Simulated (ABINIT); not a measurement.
# In (I4/mmm): phonons by linear response

How does In (I4/mmm) vibrate, and is this structure a minimum?

Method: DFT LDA, scalar-relativistic, plane waves, PseudoDojo norm-conserving pseudopotentials, in ABINIT 10.8.3.

## (1) The structure

The structure is tetragonal, space group I4/mmm (No. 139). The conventional cell has a = 3.251 Å, b = 3.251 Å, c = 4.947 Å, α = 90.00°, β = 90.00°, γ = 90.00°. Nearest to In lie 12 In at 3.25 to 3.38 Å.

## (2) A probe with smearing

A first run with smearing and empty bands tells whether the crystal has a gap, which decides between fixed occupations and smearing later on.

Contents of probe.abi:

```
# ground state
tolvrs 1.0d-08
prtden 1
prtwf 1

# basis, mesh and filling
ecut 31.0
ngkpt 8 8 8
nshiftk 1
shiftk 0.0 0.0 0.0
istwfk *1
occopt 7
tsmear 0.005
nband 12
nstep 100
diemac 9.0
prtebands 0
prtgsr 0

# cell and atoms
acell 6.381428328 6.381428328 6.381428328
rprim 
    -0.4813488401 0.4813488401 0.7325343598
    0.4813488401 -0.4813488401 0.7325343598
    0.4813488401 0.4813488401 -0.7325343598
ntypat 1
znucl 49
natom 1
typat 1
xred 
    0.0 0.0 0.0
pp_dirpath "./pseudo"
pseudos "In.upf"
```

Run with:

```bash
OMP_NUM_THREADS=1 mpirun -n 16 abinit probe.abi > probe.log
```

Numbers of over 12 decimals in the logs are rounded to 6 here.

probe.abo, the main output file:

```text
[banners, grids, parts of the stress and lines that vanish by symmetry left out]
- input  file    -> probe.abi
- output file    -> probe.abo
- root for input  files -> probei
[...]
Symmetries : space group I4/m m m (#139); Bravais tI (body-center tetrag.)
[...]
mpw =        1480          nfft =       32768          nkpt =          59
[...]
== DATASET  1 ==================================================================
[...]
cutoff_energies: {ecut:  31.0, pawecutdg:  -1.0, }
[...]
ETOT  1  -66.190343307665    -6.619E+01 2.526E-01 1.714E+00
 ETOT  2  -66.247741381415    -5.740E-02 1.756E-02 6.641E-01
 ETOT  3  -66.247618938056     1.224E-04 4.001E-03 9.945E-01
 ETOT  4  -66.247898413604    -2.795E-04 1.039E-03 4.613E-03
 ETOT  5  -66.247899820525    -1.407E-06 1.102E-03 1.329E-04
 ETOT  6  -66.247899853429    -3.290E-08 7.772E-04 9.060E-06
 ETOT  7  -66.247899855854    -2.425E-09 9.968E-04 7.712E-11
 At SCF step    7       vres2   =  7.71E-11 < tolvrs=  1.00E-08 =>converged.
[...]
sigma(1 1)=  1.70729339E-04  sigma(3 2)=  0.00000000E+00
  sigma(2 2)=  1.70729339E-04  sigma(3 1)=  0.00000000E+00
  sigma(3 3)=  4.46485503E-05  sigma(2 1)=  0.00000000E+00
[...]
convergence: {deltae: -2.425E-09, res2:  7.712E-11, residm:  9.968E-04, diffor: null, }
etotal    :  -6.62478999E+01
[...]
sigma(1 1)=  1.70729339E-04  sigma(3 2)=  0.00000000E+00
  sigma(2 2)=  1.70729339E-04  sigma(3 1)=  0.00000000E+00
  sigma(3 3)=  4.46485503E-05  sigma(2 1)=  0.00000000E+00
[...]
- sigma(1 1)=  5.02303058E+00  sigma(3 2)=  0.00000000E+00
- sigma(2 2)=  5.02303058E+00  sigma(3 1)=  0.00000000E+00
- sigma(3 3)=  1.31360570E+00  sigma(2 1)=  0.00000000E+00
[...]
fcart     -0.0000000000E+00 -0.0000000000E+00 -0.0000000000E+00
           strten      1.7072933931E-04  1.7072933931E-04  4.4648550343E-05
================================================================================

[key lines of the parts left out:]
pressure_GPa:  -3.7866E+00
```

It took 2.8 s on 16 MPI ranks of Arm Neoverse V2, shared host.

This step gave:

* volume per atom: 26.14 Å³
* pressure: -3.787 GPa
* gap on the k-mesh: 0 eV

No gap opens on this mesh, so smearing is kept; the printed pressure holds the stress of the finite basis too.

## (3) Relaxing the cell and atoms

The harmonic expansion needs vanishing forces, and a free crystal bears no stress, so cell and atoms are brought to rest. Stress is more sensitive to the basis than forces are: the last 3 Ha under the cutoff are smoothed with ecutsm, and the cutoff is raised above that of the later runs.

Contents of relax.abi:

```
# relaxation
ionmov 2
optcell 2
dilatmx 1.08
ntime 40
tolmxf 1.0d-05
tolvrs 1.0d-14
prtwf 0
prtden 0
chksymtnons 0

# basis, mesh and filling
ecut 39.0
ecutsm 3.0
ngkpt 12 12 12
nshiftk 1
shiftk 0.0 0.0 0.0
istwfk *1
occopt 7
tsmear 0.01
nband 12
nstep 100
diemac 1000000.0
prtebands 0
prtgsr 0

# cell and atoms
acell 6.381428328 6.381428328 6.381428328
rprim 
    -0.4813488401 0.4813488401 0.7325343598
    0.4813488401 -0.4813488401 0.7325343598
    0.4813488401 0.4813488401 -0.7325343598
ntypat 1
znucl 49
natom 1
typat 1
xred 
    0.0 0.0 0.0
pp_dirpath "./pseudo"
pseudos "In.upf"
```

Run with:

```bash
OMP_NUM_THREADS=1 mpirun -n 16 abinit relax.abi > relax.log
```

relax.abo, the main output file:

```text
[banners, grids, parts of the stress and lines that vanish by symmetry left out]
- input  file    -> relax.abi
- output file    -> relax.abo
- root for input  files -> relaxi
[...]
Symmetries : space group I4/m m m (#139); Bravais tI (body-center tetrag.)
[...]
mpw =        2607          nfft =       64000          nkpt =         163
[...]
== DATASET  1 ==================================================================
[...]
cutoff_energies: {ecut:  39.0, pawecutdg:  -1.0, }
[...]
ETOT  1  -66.186895357046    -6.619E+01 4.404E-01 3.177E+00
 ETOT  2  -66.248500110399    -6.160E-02 3.432E-02 1.676E+00
 ETOT  3  -66.248522588341    -2.248E-05 8.803E-03 1.187E+00
 ETOT  4  -66.248701880554    -1.793E-04 3.741E-03 1.677E-02
 ETOT  5  -66.248704456493    -2.576E-06 1.626E-03 5.048E-04
[...]
At SCF step   10       vres2   =  9.96E-16 < tolvrs=  1.00E-14 =>converged.
[...]
sigma(1 1)=  9.03004763E-05  sigma(3 2)=  0.00000000E+00
  sigma(2 2)=  9.03004763E-05  sigma(3 1)=  0.00000000E+00
  sigma(3 3)=  7.97095793E-05  sigma(2 1)=  0.00000000E+00
[...]
convergence: {deltae:  2.686E-12, res2:  9.962E-16, residm:  9.708E-04, diffor: null, }
etotal    :  -6.62487045E+01
[...]
ETOT  1  -66.248478449294    -6.625E+01 5.327E-02 3.983E+00
[...]
At SCF step    9       vres2   =  6.27E-15 < tolvrs=  1.00E-14 =>converged.
[...]
sigma(1 1)=  8.02778866E-05  sigma(3 2)=  0.00000000E+00
  sigma(2 2)=  8.02778866E-05  sigma(3 1)=  0.00000000E+00
  sigma(3 3)=  7.04199105E-05  sigma(2 1)=  0.00000000E+00
[...]
convergence: {deltae:  5.414E-12, res2:  6.269E-15, residm:  2.323E-03, diffor: null, }
etotal    :  -6.62488175E+01
[...]
ETOT  1  -66.232869424003    -6.623E+01 3.278E+03 2.030E+02
[...]
At SCF step   10       vres2   =  4.45E-16 < tolvrs=  1.00E-14 =>converged.
[...]
sigma(1 1)= -9.42018647E-06  sigma(3 2)=  0.00000000E+00
  sigma(2 2)= -9.42018647E-06  sigma(3 1)=  0.00000000E+00
  sigma(3 3)= -1.21903862E-05  sigma(2 1)=  0.00000000E+00
[...]
convergence: {deltae: -1.364E-12, res2:  4.446E-16, residm:  4.132E+00, diffor: null, }
etotal    :  -6.62491758E+01
[...]
ETOT  1  -66.248951398575    -6.625E+01 6.376E-05 2.734E+00
[...]
At SCF step    9       vres2   =  2.46E-15 < tolvrs=  1.00E-14 =>converged.
[...]
sigma(1 1)=  2.06084787E-06  sigma(3 2)=  0.00000000E+00
  sigma(2 2)=  2.06084787E-06  sigma(3 1)=  0.00000000E+00
  sigma(3 3)= -1.62679813E-06  sigma(2 1)=  0.00000000E+00
[...]
convergence: {deltae: -6.111E-13, res2:  2.461E-15, residm:  1.619E-05, diffor: null, }
etotal    :  -6.62491808E+01
[...]
ETOT  1  -66.249179445825    -6.625E+01 1.717E-05 1.741E-02
[...]
sigma(1 1)=  1.15060589E-06  sigma(3 2)=  0.00000000E+00
  sigma(2 2)=  1.15060589E-06  sigma(3 1)=  0.00000000E+00
[...]
convergence: {deltae: -6.253E-13, res2:  2.762E-15, residm:  1.548E-05, diffor: null, }
etotal    :  -6.62491809E+01
[...]
ETOT  1  -66.249180521987    -6.625E+01 2.496E-03 5.368E-03
[...]
convergence: {deltae:  2.871E-12, res2:  6.505E-16, residm:  1.014E-05, diffor: null, }
etotal    :  -6.62491810E+01
[...]
ETOT  1  -66.249177091038    -6.625E+01 2.332E+01 4.819E-02
[...]
convergence: {deltae: -1.521E-12, res2:  7.889E-15, residm:  3.824E-03, diffor: null, }
etotal    :  -6.62491813E+01
[...]
ETOT  1  -66.249169169128    -6.625E+01 4.724E-01 1.388E-01
[...]
convergence: {deltae: -3.567E-12, res2:  2.519E-16, residm:  6.776E-05, diffor: null, }
etotal    :  -6.62491820E+01
[...]
ETOT  1  -66.249136187907    -6.625E+01 8.598E+01 4.852E-01
[...]
convergence: {deltae:  1.108E-12, res2:  1.560E-15, residm:  2.453E-04, diffor: null, }
etotal    :  -6.62491832E+01
[...]
ETOT  1  -66.249166476980    -6.625E+01 1.331E-02 1.840E-01
[...]
convergence: {deltae: -3.482E-12, res2:  7.961E-16, residm:  1.322E-04, diffor: null, }
etotal    :  -6.62491844E+01
[...]
ETOT  1  -66.249141351771    -6.625E+01 1.390E-02 5.107E-01
[...]
At SCF step    9       vres2   =  1.07E-15 < tolvrs=  1.00E-14 =>converged.
[...]
sigma(2 2)= -1.07338954E-06  sigma(3 1)=  0.00000000E+00
  sigma(3 3)= -6.42194068E-07  sigma(2 1)=  0.00000000E+00
[...]
convergence: {deltae: -6.111E-13, res2:  1.071E-15, residm:  7.803E-05, diffor: null, }
etotal    :  -6.62491857E+01
[...]
ETOT  1  -66.249183292677    -6.625E+01 2.400E-04 2.774E-02
[...]
ETOT  7  -66.249185751677     3.126E-13 4.306E-05 3.230E-12
 ETOT  8  -66.249185751680    -3.098E-12 1.637E-04 4.253E-15
 At SCF step    8       vres2   =  4.25E-15 < tolvrs=  1.00E-14 =>converged.
[...]
sigma(1 1)=  4.87886553E-09  sigma(3 2)=  0.00000000E+00
  sigma(2 2)=  4.87886552E-09  sigma(3 1)=  0.00000000E+00
  sigma(3 3)=  1.99958909E-08  sigma(2 1)=  0.00000000E+00
[...]
convergence: {deltae: -3.098E-12, res2:  4.253E-15, residm:  1.637E-04, diffor: null, }
etotal    :  -6.62491858E+01
[...]
At Broyd/MD step  12, gradients are converged :
[...]
sigma(1 1)=  4.87886553E-09  sigma(3 2)=  0.00000000E+00
  sigma(2 2)=  4.87886552E-09  sigma(3 1)=  0.00000000E+00
  sigma(3 3)=  1.99958909E-08  sigma(2 1)=  0.00000000E+00
[...]
- sigma(1 1)=  1.43541180E-04  sigma(3 2)=  0.00000000E+00
- sigma(2 2)=  1.43541179E-04  sigma(3 1)=  0.00000000E+00
- sigma(3 3)=  5.88299423E-04  sigma(2 1)=  0.00000000E+00
[...]
fcart     -0.0000000000E+00 -0.0000000000E+00 -0.0000000000E+00
           strten      4.8788655286E-09  4.8788655234E-09  1.9995890947E-08
================================================================================

[key lines of the parts left out:]
pressure_GPa:  -2.9179E-04
Total energy (etotal) [Ha]= -6.62491857516798E+01
```

The job ended after 1.9 min (16 MPI ranks; 31 min of CPU time).

The steps of the relaxation:

| step | energy less that of the first step (eV) | largest force (eV/Å) | volume (Å³) |
| --- | --- | --- | --- |
| 1 | 0.0000 | 0.0000 | 26.14 |
| 2 | -0.0031 | 0.0000 | 25.94 |
| 3 | -0.0128 | 0.0000 | 24.47 |
| 4 | -0.0130 | 0.0000 | 24.63 |
| 5 | -0.0130 | 0.0000 | 24.62 |
| 6 | -0.0130 | 0.0000 | 24.61 |
| 7 | -0.0130 | 0.0000 | 24.59 |
| 8 | -0.0130 | 0.0000 | 24.57 |
| 9 | -0.0130 | 0.0000 | 24.55 |
| 10 | -0.0131 | 0.0000 | 24.56 |
| 11 | -0.0131 | 0.0000 | 24.63 |
| 12 | -0.0131 | 0.0000 | 24.64 |

| conventional cell, symmetrised | before | after | change |
| --- | --- | --- | --- |
| a (Å) | 3.251 | 3.165 | -2.6 % |
| b (Å) | 3.251 | 3.165 | -2.6 % |
| c (Å) | 4.947 | 4.919 | -0.6 % |
| volume (Å³/atom) | 26.14 | 24.64 | -5.7 % |

Final coordinates:

```
In
1.0
    -1.58260    1.58260    2.45953
     1.58260   -1.58260    2.45953
     1.58260    1.58260   -2.45953
In
1
Direct
  0.00000 0.00000 0.00000
```

Read from the output:

```yaml
volume_per_atom: 24.64 Å³
pressure: -2.92e-4 GPa
```

The volume changes by -5.7 % in this run and stands -5.7 % from the first cell.

## (4) Self-consistent run for the response

The response is built on these wavefunctions, so the potential is converged far more tightly than an energy would need. Smearing stays on, as the first look found no gap above 0.3 eV.

Contents of gs.abi:

```
# ground state
tolvrs 1.0d-16
prtden 1
prtwf 1

# basis, mesh and filling
ecut 31.0
ngkpt 12 12 12
nshiftk 1
shiftk 0.0 0.0 0.0
istwfk *1
occopt 7
tsmear 0.01
nband 12
nstep 100
diemac 1000000.0
prtebands 0
prtgsr 0

# cell and atoms
acell 6.284169615 6.284169615 6.284169615
rprim 
    -0.4759066358 0.4759066358 0.7396118902
    0.4759066358 -0.4759066358 0.7396118902
    0.4759066358 0.4759066358 -0.7396118902
ntypat 1
znucl 49
natom 1
typat 1
xred 
    0.0 0.0 0.0
pp_dirpath "./pseudo"
pseudos "In.upf"
```

Run with:

```bash
OMP_NUM_THREADS=1 mpirun -n 16 abinit gs.abi > gs.log
```

gs.abo, the main output file:

```text
[banners, grids, parts of the stress and lines that vanish by symmetry left out]
- input  file    -> gs.abi
- output file    -> gs.abo
- root for input  files -> gsi
[...]
Symmetries : space group I4/m m m (#139); Bravais tI (body-center tetrag.)
[...]
mpw =        1412          nfft =       32768          nkpt =         163
[...]
== DATASET  1 ==================================================================
[...]
cutoff_energies: {ecut:  31.0, pawecutdg:  -1.0, }
[...]
ETOT  1  -66.200068767318    -6.620E+01 2.852E-01 2.598E+00
 ETOT  2  -66.248752785862    -4.868E-02 4.293E-02 3.885E-01
 ETOT  3  -66.248735858018     1.693E-05 3.891E-03 3.610E-01
 ETOT  4  -66.248834729164    -9.887E-05 5.232E-03 2.098E-03
 ETOT  5  -66.248835391649    -6.625E-07 2.799E-03 5.759E-05
[...]
ETOT 10  -66.248835406821    -1.421E-12 8.167E-04 2.473E-16
 ETOT 11  -66.248835406819     2.117E-12 7.027E-04 1.453E-18
 At SCF step   11       vres2   =  1.45E-18 < tolvrs=  1.00E-16 =>converged.
[...]
sigma(1 1)=  3.96715438E-05  sigma(3 2)=  0.00000000E+00
  sigma(2 2)=  3.96715438E-05  sigma(3 1)=  0.00000000E+00
  sigma(3 3)=  3.95097553E-05  sigma(2 1)=  0.00000000E+00
[...]
convergence: {deltae:  2.117E-12, res2:  1.453E-18, residm:  7.027E-04, diffor: null, }
etotal    :  -6.62488354E+01
[...]
sigma(1 1)=  3.96715438E-05  sigma(3 2)=  0.00000000E+00
  sigma(2 2)=  3.96715438E-05  sigma(3 1)=  0.00000000E+00
  sigma(3 3)=  3.95097553E-05  sigma(2 1)=  0.00000000E+00
[...]
- sigma(1 1)=  1.16717712E+00  sigma(3 2)=  0.00000000E+00
- sigma(2 2)=  1.16717712E+00  sigma(3 1)=  0.00000000E+00
- sigma(3 3)=  1.16241713E+00  sigma(2 1)=  0.00000000E+00
[...]
fcart     -0.0000000000E+00 -0.0000000000E+00 -0.0000000000E+00
           strten      3.9671543827E-05  3.9671543827E-05  3.9509755329E-05
================================================================================

[key lines of the parts left out:]
pressure_GPa:  -1.1656E+00
```

Wall time 5.8 s (16 MPI ranks).

Read from the output:

| Property | Result |
| --- | --- |
| pressure | -1.166 GPa |

The cell stands at -1.2 GPa: the relaxation ran with a smoothed and higher cutoff, and the difference is a stress of the finite basis.

[end of part 1 of 4]

[Host names and launcher messages were left out of these logs when they were recorded.]

[Logs are printed without paths, hosts, clocks, repeated set-up lines and the standing remarks that a program may print on its own settings, such as how far it seeks lower states.]

[Hosts, paths, dates, database ids (printed as entryN), source tags and the programs' standing remarks are cut or masked in the printed files.]
